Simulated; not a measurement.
## Stack of Al2SSe under WSi2As4, upper layer turned by 180° in a perpendicular field

What dipole does a perpendicular field induce in the stack of Al2SSe under WSi2As4, upper layer turned by 180°, and does the gap follow? A positive field points along +c.

Program: an electronic-structure code. Level of theory: plane-wave DFT, PBE-D3(BJ), built-in PAW, in the first sound run; inputs show where later runs differ. Results are calculated unless marked as measured.

This is a report of a sequence of runs, with most program output left out.

## 1. Starting point

The cell holds 11 atoms: 1 Se, 2 Al, 1 S, 4 As, 2 Si and 1 W. Cell: a = 3.660 Å, b = 3.660 Å, c = 64.206 Å, α = 90.0°, β = 90.0°, γ = 120.0°. Regions: layer 1: Al2SSe, 4 atoms (1 Se, 2 Al and 1 S); layer 2: WSi2As4, 7 atoms (4 As, 2 Si and 1 W). Vacuum lies along c.

## 2. Relaxation

The starting cell is a guess, so the in-plane lattice and the atoms are relaxed first, with the slab cut off from its images along the normal.

input.yaml reads:

```yaml
crystal:
  lattice:
    - [3.6597, 0.0, 0.0]
    - [-1.82985, 3.1693931702, 0.0]
    - [0.0, 0.0, 64.2059899286]
  atoms:
    - { symbol: Se, position: [0.3333333333, 0.6666666667, 0.3706819259] }
    - { symbol: Al, position: [0.0, 0.0, 0.3892178274] }
    - { symbol: Al, position: [0.0, 0.0, 0.4269090149] }
    - { symbol: S, position: [0.3333333333, 0.6666666667, 0.4400037294] }
    - { symbol: As, position: [0.3333333333, 0.6666666667, 0.4867283419] }
    - { symbol: Si, position: [0.0, 0.0, 0.4985959438] }
    - { symbol: As, position: [0.0, 0.0, 0.5333279058] }
    - { symbol: W, position: [0.3333333333, 0.6666666667, 0.558023208] }
    - { symbol: As, position: [0.0, 0.0, 0.5827185103] }
    - { symbol: Si, position: [0.0, 0.0, 0.6174504722] }
    - { symbol: As, position: [0.3333333333, 0.6666666667, 0.6293180741] }
  periodic: [true, true, false]
kpoints:
  mp_grid: { grid: [12, 12, 1] }
hamiltonian:
  xc: pbe
  dispersion: d3bj
scf:
  occupations: { method: fermi_dirac, width: 0.05 }
  convergence: { dr2_threshold: 1.0e-09 }
relax:
  f_tol: 0.004
  max_steps: 90
  cell: {}
output:
  write_potential: true
  write_density: true
  volumetric_format: npy
```

Command:

```console
$ dft run input.yaml --threads 4 --pin off --max-ram 12288MiB --backend cpu --events-out ev --progress --plain --runs-dir out
```

The job ended after 4.5 min (4 threads of Intel Xeon Platinum 8488C (Sapphire Rapids), shared host; peak memory 1.9 GiB; 18 min of CPU time).

The steps of the relaxation:

```tsv
step	energy less that of the first step (eV)	largest force component (eV/Å)	volume (Å³)
1	0.0000	3.1479	744.73
2	-1.2002	1.0676	737.34
3	-1.5576	0.3430	729.94
4	-1.7825	0.2310	725.84
5	-1.9176	0.1512	718.88
6	-1.9909	0.0485	714.74
7	-2.0092	0.1325	714.29
8	-2.0110	0.1377	714.76
9	-2.0118	0.0047	714.43
10	-2.0118	0.0003	714.45
11*	-2.0105	0.0003	714.45
```

Relaxation steps marked * repeat the geometry before them on a plane-wave basis chosen anew for their cell, so energy and pressure can jump there.

The run keeps the 6 symmetry operations that it works with, so distortions that break them were not tested.

```tsv
cell as run	before	after	change
a (Å)	3.660	3.585	-2.1 %
b (Å)	3.660	3.585	-2.1 %
```

The atoms that moved most (Å, along periodic axes as changes of fractional coordinates times the final cell, across vacuum about the mean position):

```tsv
atom	dx	dy	dz	length
Se1	0.000	0.000	-1.032	1.032
Al2	0.000	0.000	-0.978	0.978
As11	0.000	0.000	0.874	0.874
Al3	0.000	0.000	-0.828	0.828
S4	0.000	0.000	-0.613	0.613
As7	0.000	0.000	0.584	0.584
Si10	0.000	0.000	0.517	0.517
W8	0.000	0.000	0.493	0.493
```

The lattice constant a goes from 3.660 to 3.585 Å.

## 3. Single point, field 0, start network

A sawtooth potential applies the field, turning back in the middle of the vacuum. With the dipole correction the typed value is the field outside the slab. The induced dipole is small, so the SCF threshold is tight.

The cell differs from the one that the last finished run ended in (c 64.206 → 36.512 Å).

input.yaml reads:

```yaml
crystal:
  lattice:
    - [3.5845234335, 0.0, 0.0]
    - [-1.7922617168, 3.1042883539, 0.0]
    - [0.0, 0.0, 36.511677783]
  atoms:
    - { symbol: Se, position: [0.3333333333, 0.6666666667, 0.2464964786] }
    - { symbol: Al, position: [0.0, 0.0, 0.2805552744] }
    - { symbol: Al, position: [0.0, 0.0, 0.3509515034] }
    - { symbol: S, position: [0.3333333333, 0.6666666667, 0.3798686576] }
    - { symbol: As, position: [0.3333333333, 0.6666666667, 0.481889431] }
    - { symbol: Si, position: [0.0, 0.0, 0.5125410195] }
    - { symbol: As, position: [0.0, 0.0, 0.5767533402] }
    - { symbol: W, position: [0.3333333333, 0.6666666667, 0.6176798191] }
    - { symbol: As, position: [0.0, 0.0, 0.6586046457] }
    - { symbol: Si, position: [0.0, 0.0, 0.7228410305] }
    - { symbol: As, position: [0.3333333333, 0.6666666667, 0.7535035214] }
kpoints:
  mp_grid: { grid: [18, 18, 1] }
  band_path:
    path: [[0, 0, 0], [0.5, 0, 0], [0.33333333, 0.33333333, 0], [0, 0, 0]]
    npoints: 16
hamiltonian:
  xc: pbe
  dispersion: d3bj
scf:
  occupations: { method: fermi_dirac, width: 0.02585 }
  convergence: { dr2_threshold: 1.0e-10 }
efield:
  axis: 3
  dipole_correction: true
  ramp_position: 0.97
  ramp_width: 0.06
  amplitude: 0
output:
  dos: { projected: true, e_range: [-6, 5] }
  bader: true
  write_potential: true
  write_density: true
  volumetric_format: npy
  elf: true
```

The job ended after 70 s (4 threads; peak memory 1.7 GiB; 4.6 min of CPU time).

This step gave:

- dipole along the normal: -0.008725 e·Å
- gap along the path: 0.6745 eV
- smallest direct gap along the path: 0.6745 eV
- step between the vacuum levels: 0.1419 eV
- ionisation energy, upper face: 4.816 eV
- electron affinity, upper face: 4.142 eV
- ionisation energy, lower face: 4.674 eV
- gap, the smaller of path and mesh: 0.6745 eV

Running mean over a fixed 2.8 Å (it still follows the layers) of the planar mean; the ramp of the sawtooth is left out. Electron's electrostatic potential energy less the Fermi level against z:

```tsv
z (Å)	electron's electrostatic potential energy less the Fermi level (eV)
4	4.34
5	4.34
6	4.30
7	3.43
8	0.249
9	-3.45
10	-4.35
11	-2.59
12	-2.79
13	-5.25
14	-3.94
15	0.0336
16	1.88
17	-1.35
18	-5.49
19	-4.77
20	-2.74
21	-3.62
22	-7.61
23	-7.75
24	-4.15
25	-2.49
26	-4.70
27	-5.57
28	-1.85
29	2.19
30	4.23
31	4.47
32	4.48
33	4.48
```

The density of states has structure finer than the step of the table below, so its rows give means over 0.25 eV, whole bins alone (the curve runs from -6 to 2.33 eV). Peaks (eV: height): -4.790: 10.5, -4.680: 11.5, -3.110: 11.1, -2.440: 10.6, -2.140: 13.4, -1.810: 12.1, -1.730: 11.0.

The density of states by energy, zero at the Fermi level of the run, which the smearing sets inside the gap; means over each step:

```tsv
energy (eV)	density of states (states/eV a cell)
-5.75	2.25
-5.50	3.99
-5.25	6.33
-5.00	7.08
-4.75	7.49
-4.50	5.84
-4.25	5.62
-4.00	7.57
-3.75	7.76
-3.50	6.94
-3.25	6.67
-3.00	7.58
-2.75	7.74
-2.50	8.38
-2.25	8.56
-2.00	9.10
-1.75	8.51
-1.50	4.03
-1.25	3.02
-1.00	3.94
-0.75	1.81
-0.50	1.12
-0.25	0.0297
0.00	0
0.25	0.0264
0.50	2.36
0.75	3.25
1.00	3.93
1.25	5.28
1.50	6.63
1.75	5.69
2.00	6.66
```

Projected DOS per atom over height of the atomic layer and energy from the Fermi level. Layers: Se Al Al S As Si As W As Si As from below.

Values in states/eV, 22 rows by 11 columns, each cell a mean:
```
0.16 0.42 0.52 0.17 0.58 0.70 0.49 1.19 0.49 0.71 0.57
0.07 0.19 0.27 0.09 0.54 0.64 0.48 1.56 0.49 0.62 0.53
0.07 0.17 0.22 0.08 0.55 0.60 0.34 2.44 0.35 0.62 0.57
0.14 0.26 0.31 0.14 0.25 0.34 0.16 1.24 0.16 0.31 0.23
0.33 0.45 0.54 0.32 0.07 0.12 0.07 0.71 0.07 0.11 0.06
0.05 0.07 0.09 0.05 0.00 0.01 0.00 0.07 0.00 0.00 0.00
0.00 0.00 0.00 0.00 0.00 0.00 0.00 0.00 0.00 0.00 0.00
0.00 0.00 0.00 0.00 0.06 0.03 0.05 0.71 0.05 0.03 0.05
0.00 0.00 0.00 0.00 0.13 0.09 0.26 1.69 0.25 0.09 0.13
0.02 0.01 0.01 0.03 0.37 0.17 0.40 1.30 0.40 0.18 0.37
0.59 0.31 0.27 0.49 0.78 0.27 0.76 1.15 0.71 0.25 0.69
0.95 0.44 0.39 0.41 1.20 0.39 1.10 1.62 1.16 0.38 1.30
0.96 0.71 0.62 0.25 0.85 0.40 0.76 1.21 0.75 0.43 0.96
0.82 0.21 0.07 0.05 1.12 0.58 0.84 1.06 0.84 0.59 1.18
1.28 0.31 0.08 0.65 0.85 0.55 0.69 0.73 0.70 0.55 0.86
1.60 0.40 0.15 1.30 0.49 0.43 0.53 0.67 0.51 0.42 0.46
1.43 0.41 0.33 1.91 0.58 0.46 0.45 0.64 0.42 0.46 0.56
0.51 0.24 0.38 1.53 0.44 0.36 0.40 0.58 0.41 0.36 0.40
0.79 0.46 0.47 1.32 0.47 0.49 0.72 0.73 0.74 0.50 0.44
0.82 0.42 0.50 1.32 0.40 0.45 0.78 0.55 0.79 0.45 0.38
0.14 0.07 0.20 0.47 0.38 0.46 0.72 0.58 0.70 0.43 0.35
0.21 0.11 0.17 0.37 0.22 0.19 0.23 0.13 0.24 0.19 0.21
```
Columns: height of the atomic layer (Å) from 9 to 27.5 (not evenly spaced); rows upwards: energy from the Fermi level (eV) from -5.96 to 2.32.

The electronic bands at the labelled points (eV, zero at the Fermi level of the run, which the smearing sets inside the gap):

```tsv
point	band 52	band 53	band 54	band 55	band 56	band 57	band 58	band 59
Γ	-0.97	-0.88	-0.88	-0.51	1.82	2.28	2.33	2.42
halfway	-1.87	-1.87	-1.60	-1.04	1.28	1.45	1.65	1.92
M	-2.44	-2.24	-1.58	-1.01	0.39	1.11	1.14	1.30
halfway	-2.49	-2.21	-1.71	-0.80	0.65	0.74	1.10	1.66
K	-2.46	-2.13	-1.37	-0.33	0.34	0.42	0.84	1.27
halfway	-2.06	-1.77	-1.59	-1.07	1.48	1.64	1.91	2.02
Γ	-0.97	-0.88	-0.88	-0.51	1.82	2.28	2.33	2.42
```

Valence density in the ca plane at fractional y = 0.667, with atoms of Se and S and As and W within 0.2 Å of it. It is the smooth field of the valence electrons, not physical close to the nuclei.

Ten steps, logarithmic in the rise over the least value, from '0' (0 e/Å³) to '9' (32 e/Å³), each cell a mean:
```
00000100000000000000000000001111000011111111
00000000000000000000000000000111000111111111
00011110000000011100000000011111000011111111
00122211000000112221000001122211000001112321
01356421000000123332100002466311000001135553
02599621000000122123100012698521000000146564
02488521000000123232100012587421000000145654
01234321000000122322100001243211000001124442
00111111000000011110000000111111000011111111
```
Columns run along c (16.0 Å, from fractional 0.21 to 0.65 of the cell), rows up along a (3.6 Å). Atoms in or near the plane, at fractional coordinates: Se at (0.25, 0.33), S at (0.38, 0.33), As at (0.48, 0.33), W at (0.62, 0.33).

Electrostatic potential energy in the ca plane at fractional y = 0.667, with atoms of Se and S and As and W within 0.2 Å of it. With pseudopotentials it is smooth inside the atoms' cores, unlike the true potential.

Values in eV, 5 rows by 16 columns, each cell a mean:
```
  8   8   7   6   1  -1   4  -2   1   6   7   7   4  -2   2   1
  8   8   7   2   0   1   4   1   0   4   7   5  -1   0   4   3
  8   8   5 -12 -11   4   6   3 -18  -9   7  -1  -4  -4   6   6
  8   8   4 -10 -11   4   6   2 -21 -12   7  -3   4  -6   6   7
  8   8   6  -5  -5   3   5   2  -6   1   7   3  -7   0   5   5
```
Columns run along c (16.0 Å, from fractional 0.15 to 0.58 of the cell; values clipped at the 3rd and 97th percentile), rows up along a (3.6 Å). Atoms in or near the plane, at fractional coordinates: Se at (0.25, 0.33), S at (0.38, 0.33), As at (0.48, 0.33).

ELF in the ca plane at fractional y = 0.667, with atoms of Se and S and As and W within 0.2 Å of it. It is the smooth field of the valence electrons, not physical close to the nuclei.

Values, 5 rows by 16 columns, each cell a mean:
```
0.00 0.00 0.00 0.00 0.00 0.01 0.09 0.28 0.37 0.54 0.58 0.31 0.25 0.06 0.03 0.16
0.00 0.00 0.00 0.00 0.01 0.11 0.43 0.61 0.58 0.41 0.41 0.55 0.62 0.30 0.13 0.49
0.00 0.00 0.00 0.00 0.04 0.43 0.83 0.61 0.66 0.17 0.14 0.70 0.65 0.70 0.35 0.69
0.00 0.00 0.00 0.00 0.05 0.49 0.85 0.42 0.62 0.14 0.12 0.68 0.43 0.75 0.38 0.64
0.00 0.00 0.00 0.00 0.02 0.24 0.67 0.75 0.67 0.29 0.26 0.67 0.80 0.51 0.23 0.68
```
Columns run along c (16.0 Å, from fractional 0.04 to 0.48 of the cell), rows up along a (3.6 Å). Atoms in or near the plane, at fractional coordinates: Se at (0.25, 0.33), S at (0.38, 0.33), As at (0.48, 0.33).

The gap is 0.67 eV, with the valence edge 4.82 eV and the conduction edge 4.14 eV under the upper vacuum level. Spin-orbit coupling, left out in this run, matters for the bands of elements this heavy.

## 4. Single point, field 0.03 V/Å

Changes to input.yaml since step 3:

```diff
@@ -33,6 +33,4 @@
   ramp_width: 0.06
-  amplitude: 0
+  amplitude: 0.03
 output:
-  dos: { projected: true, e_range: [-6, 5] }
-  bader: true
   write_potential: true
@@ -40,2 +38 @@
   volumetric_format: npy
-  elf: true
```

Elapsed: 40 s, on 4 threads; peak memory 1.6 GiB; 2.6 min of CPU time.

The dipole is 0.0257 e·Å, 0.0344 e·Å from its value without field, and the gap 0.620 eV.

## 5. Single point, field -0.03 V/Å

Changes to input.yaml since step 4:

```diff
@@ -33,3 +33,3 @@
   ramp_width: 0.06
-  amplitude: 0.03
+  amplitude: -0.03
 output:
```

Run time: 41 s. Hardware: 4 threads; peak memory 1.6 GiB.

The dipole is -0.0431 e·Å, -0.0344 e·Å from its value without field, and the gap 0.729 eV.

## 6. Single point, field 0.15 V/Å

Changes to input.yaml since step 5:

```diff
@@ -31,5 +31,5 @@
   dipole_correction: true
-  ramp_position: 0.97
-  ramp_width: 0.06
-  amplitude: -0.03
+  ramp_position: 0.9696
+  ramp_width: 0.0605
+  amplitude: 0.15
 output:
```

Elapsed: 47 s, on 4 threads; peak memory 1.6 GiB.

The dipole is 0.163 e·Å, 0.172 e·Å from its value without field, and the gap 0.406 eV.

## 7. Atoms held, field 0.25 V/Å

Changes to input.yaml since step 6:

```diff
@@ -33,3 +33,3 @@
   ramp_width: 0.0605
-  amplitude: 0.15
+  amplitude: 0.25
 output:
```

It took 45 s on 4 threads; peak memory 1.6 GiB.

The dipole is 0.279 e·Å, 0.287 e·Å from its value without field, and the gap 0.235 eV.

## 8. Atoms held, field -0.25 V/Å

Changes to input.yaml since step 7:

```diff
@@ -33,4 +33,6 @@
   ramp_width: 0.0605
-  amplitude: 0.25
+  amplitude: -0.25
 output:
+  dos: { projected: true, e_range: [-6, 5] }
+  bader: true
   write_potential: true
@@ -38 +40,2 @@
   volumetric_format: npy
+  elf: true
```

Wall time 71 s (4 threads); peak memory 1.7 GiB.

The dipole is -0.295 e·Å, -0.287 e·Å from its value without field, and the gap 0.752 eV.

## 9. Response, atoms held

This step: plane-wave DFT, PBE-D3(BJ), built-in PAW; response to a field along the normal, atoms held.

The dipoles give the slope, and the difference of two potentials shows where the field is screened.

Numbers from this step:

```
equivalent conductor thickness p/(ε₀AE) : 18.65 Å
distance between the outer atoms        : 18.51 Å
```

Table of dipole of the cell by applied field:

```tsv
applied field (V/Å)	dipole of the cell (e·Å)
-0.250	-0.295
-0.030	-0.0431
0.000	-0.00873
0.030	0.0257
0.150	0.163
0.250	0.279
```

Local field over the applied field, running mean. From the potentials at -0.03 and 0.03 V/Å; running mean over 2.5 Å. The local field over applied field by z:

```tsv
z (Å)	local field over applied field
5	0.995
6	0.963
7	0.792
8	0.446
9	0.143
10	0.0908
11	0.126
12	0.129
13	0.105
14	0.188
15	0.411
16	0.454
17	0.237
18	0.0553
19	0.0570
20	0.0837
21	0.0532
22	0.0373
23	0.0356
24	0.0525
25	0.0861
26	0.0634
27	0.0583
28	0.238
29	0.589
30	0.883
31	0.981
32	0.998
```

The induced electron density oscillates, so the rows of the table below give means over windows of 1 Å about each position, cut where the curve ends. Its maxima inside the range that stand out by 2 % of the span (Å: e/Å³ per V/Å): 8.0: 0.00370, 11.1: 0.00109, 12.9: 0.00142, 16.6: 0.00312, 19.7: 4.7e-4, 20.9: 7.3e-4, 23.2: 3.5e-4, 24.8: 9.7e-5, 26.3: 0.00148. Its minima: 10.1: -0.00162, 12.0: -0.00107, 14.8: -0.00321, 18.8: -0.00139, 20.3: -9.2e-5, 21.8: -3.1e-4, 24.2: -7.8e-4, 25.4: -5.1e-4, 28.6: -0.00357.

Electrons, planar mean, per unit field. Induced electron density against z; means over each step:

z (Å), induced electron density (e/Å³ per V/Å) and a bar from the least value:
```
        5    0.00002 ##############
        6    0.00021 ###############
        7    0.00133 #####################
        8    0.00313 ##############################
        9    0.00082 ##################
       10   -0.00099 #########
       11    0.00053 #################
       12   -0.00052 ###########
       13    0.00080 ##################
       14   -0.00105 #########
       15   -0.00235 ##
       16    0.00147 #####################
       17    0.00188 ########################
       18    0.00034 ################
       19   -0.00075 ##########
       20    0.00021 ###############
       21    0.00038 ################
       22   -0.00021 #############
       23    0.00020 ###############
       24   -0.00038 ############
       25   -0.00019 #############
       26    0.00064 #################
       27   -0.00022 #############
       28   -0.00175 #####
       29   -0.00273 
       30   -0.00069 ##########
       31   -0.00010 #############
       32   -0.00002 ##############
```

The smaller of the gaps on the path and on the k-mesh, counted as 0 under 0.03 eV. The gap by applied field:

```tsv
applied field (V/Å)	gap (eV)
-0.250	0.752
-0.030	0.729
0.000	0.674
0.030	0.620
0.150	0.406
0.250	0.235
```

By hand: between -0.03 and 0.03 V/Å the dipole changes by 0.06881 e·Å, a slope of 1.147 e·Å²/V. A perfect conductor of thickness t has p = ε₀AEt, so t = 180.95 × 1.147 / 11.127 = 18.65 Å (e/ε₀ = 180.95 V·Å, A in Å²).

The induced dipole is that of a conductor 18.65 Å thick.

## 10. With spin-orbit coupling, k-mesh 12×12×1

This step: plane-wave DFT, PBE, fully relativistic PAW with spin-orbit coupling.

Heavy atoms split their bands by spin-orbit coupling, so this run uses fully relativistic files and two-component states.

Changes to input.yaml since step 8:

```diff
@@ -18,3 +18,3 @@
 kpoints:
-  mp_grid: { grid: [18, 18, 1] }
+  mp_grid: { grid: [12, 12, 1] }
   band_path:
@@ -24,6 +24,9 @@
   xc: pbe
-  dispersion: d3bj
+  pseudopotentials: { kind: paw_fr }
+magnetization:
+  noncollinear: true
+  spin_orbit: true
 scf:
   occupations: { method: fermi_dirac, width: 0.02585 }
-  convergence: { dr2_threshold: 1.0e-10 }
+  convergence: { dr2_threshold: 1.0e-09 }
 efield:
@@ -31,8 +34,6 @@
   dipole_correction: true
-  ramp_position: 0.9696
-  ramp_width: 0.0605
-  amplitude: -0.25
+  ramp_position: 0.97
+  ramp_width: 0.06
+  amplitude: 0
 output:
-  dos: { projected: true, e_range: [-6, 5] }
-  bader: true
   write_potential: true
@@ -40,2 +41 @@
   volumetric_format: npy
-  elf: true
```

Wall time 3.8 min (4 threads); peak memory 4.9 GiB; 15 min of CPU time.

This step gave:

- dipole along the normal: -0.008698 e·Å
- gap along the path: 0.4246 eV
- smallest direct gap along the path: 0.4246 eV
- step between the vacuum levels: 0.1414 eV
- ionisation energy, upper face: 4.582 eV
- electron affinity, upper face: 4.158 eV
- ionisation energy, lower face: 4.441 eV
- gap, the smaller of path and mesh: 0.4246 eV

Electronic bands along the path, in eV, zero at the Fermi level of the run, which the smearing sets inside the gap:

```tsv
point	band 107	band 108	band 109	band 110	band 111	band 112	band 113	band 114
Γ	-0.89	-0.89	-0.55	-0.55	1.71	1.71	2.17	2.17
halfway	-1.69	-1.68	-1.11	-1.11	1.17	1.17	1.34	1.35
M	-1.70	-1.70	-1.11	-1.11	0.28	0.28	0.98	0.98
halfway	-1.85	-1.79	-1.05	-0.78	0.53	0.55	0.57	0.65
K	-1.53	-1.45	-0.68	-0.20	0.22	0.25	0.28	0.29
halfway	-1.72	-1.66	-1.24	-1.08	1.30	1.31	1.54	1.60
Γ	-0.89	-0.89	-0.55	-0.55	1.71	1.71	2.17	2.17
```

The gap is 0.42 eV, with the valence edge 4.58 eV and the conduction edge 4.16 eV under the upper vacuum level.

(Continued in part 2 of 2.)

[Logs are printed without paths, hosts, clocks, repeated set-up lines and the standing remarks that a program may print on its own settings, such as how far it seeks lower states.]

[Hosts, paths, dates, database ids (printed as entryN), source tags and the programs' standing remarks are cut or masked in the printed files.]

[Maps of the electrostatic potential energy from the program leave out the sawtooth potential of an applied field or a dipole correction, so their vacuum need not be flat; planar profiles and work functions include it.]

[The density of states shown here was stored with 400 of the rows of the run's finer table, so its peaks can read low, often by over a quarter, or be missed, and its means over a window can be off by a tenth or more.]
